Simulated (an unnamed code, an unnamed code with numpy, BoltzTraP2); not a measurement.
## Cd2SeS (invented, CuAu-ordered zincblende type): Seebeck coefficient, 600 K against p-type doping, fitted and tested on a withheld row

System: Cd2SeS (invented, CuAu-ordered zincblende type), 1 S, 1 Se and 2 Cd in the cell, space group P-4m2. Cell as run: a = 4.287, b = 4.287, c = 6.056 Å, angles 90.0, 90.0, 90.0°, 4 atoms. From the study “Band extrema and thermoelectric coefficients of Cd2SeS (invented, CuAu-ordered zincblende type)”.

Method: DFT PBE, scalar-relativistic, plane waves, PAW (unnamed code). Settings shared by all rows: cutoff 420 eV. At 300 K and 1e18 cm⁻³ the holes give a Lorenz number of 2.14e-8 V²/K², against 1.86e-8 for one parabolic band: non-parabolic or further bands raise it, and so does an edge that the interpolation resolves poorly, so the value is rough. Semilocal functionals usually give gaps that are too small, and light masses that are too light along with them. Spin–orbit coupling is left out, which can shift and split bands of the heavier elements. The structure was built on a prototype and is not known to exist; its stability against other structures was not tested.

Boltzmann transport in rigid bands with a constant relaxation time, without phonon drag. Mean of the diagonal.

The table, with one value held back:

```
p-type doping (cm⁻³)  Seebeck coefficient, 600 K (μV/K)
            1.000e17                              436.4
            1.000e18                              687.1
            3.000e18                              598.7
            1.000e19                              496.0
            3.000e19                              402.3
            1.000e20                              301.6
            3.000e20                                  ?
            1.000e21                              129.4
```

Q: Fit the rows given and predict the Seebeck coefficient, 600 K at p-type doping = 3.000e20 cm⁻³.

**Law.** For a non-degenerate semiconductor the Seebeck coefficient moves by (k/e) ln 10 = 198 μV/K for each decade of carriers, a straight line in log10 n. Only rows with |S| over 200 μV/K (a picked bound, near the onset of degeneracy) and past any maximum of |S| are used. In symbols, S = c0 + c1 log10 n, with Seebeck coefficient, 600 K in μV/K.

**Fit.** Least squares on 4 rows: the means are 19.2385 for log10 n and 449.65 for the value; the sums about the means are Sxx = 1.27353 and Sxy = -248.589. So c1 = Sxy/Sxx = -195.197 and c0 = 449.65 − c1 × 19.2385 = 4204.95.

| p-type doping (cm⁻³) | log10 n | computed | fit | computed − fit |
| --- | --- | --- | --- | --- |
| 3.000e18 | 18.477 | 598.7 | 598.30 | 0.40 |
| 1.000e19 | 19 | 496.0 | 496.21 | -0.21 |
| 3.000e19 | 19.477 | 402.3 | 403.10 | -0.80 |
| 1.000e20 | 20 | 301.6 | 301.01 | 0.59 |

The slope is -195 μV/K a decade, 98 % of the non-degenerate 198.

**Prediction.** At p-type doping = 3.000e20 cm⁻³, log10 n = 20.477, so the law predicts 207.90 μV/K. The computed value is 214.3 μV/K, 6.40 above the prediction (3.1 % of it). The row lies beyond the fitted rows, so this is an extrapolation. The miss is 12 times the rms residual of the fit, 0.55.

So the prediction fails: the law follows the fitted rows but not this one.

Measured cost of this study's runs, whether or not they are used above (unnamed code, PBE, Cd2SeS, 4 atoms, cutoff 420 eV), all on 2 threads of Intel Xeon Platinum 8259CL at 2.50GHz (Skylake/Cascade Lake), shared host:

| run | k-mesh | dense mesh | runs | wall time |
| --- | --- | --- | --- | --- |
| SCF | 4×4×4 | – | 1 | 4.6 s |
| cell relaxation | 6×6×4 | – | 1 | 33 s |
| cell relaxation | 6×6×6 | – | 2 | 33 to 43 s each |
| SCF, dense-mesh levels and bands, from a saved state | 6×6×6 | 14×14×10 | 1 | 53 s |
| SCF and states at listed k-points, from a saved state | 6×6×6 | – | 1 | 36 s |

[Launcher and loader lines and one remark on files are left out of these logs.]

[Logs are printed without paths, hosts, clocks, repeated set-up lines and the standing remarks that a program may print on its own settings, such as how far it seeks lower states.]

[Hosts, paths, dates, database ids (printed as entryN), source tags and the programs' standing remarks are cut or masked in the printed files.]
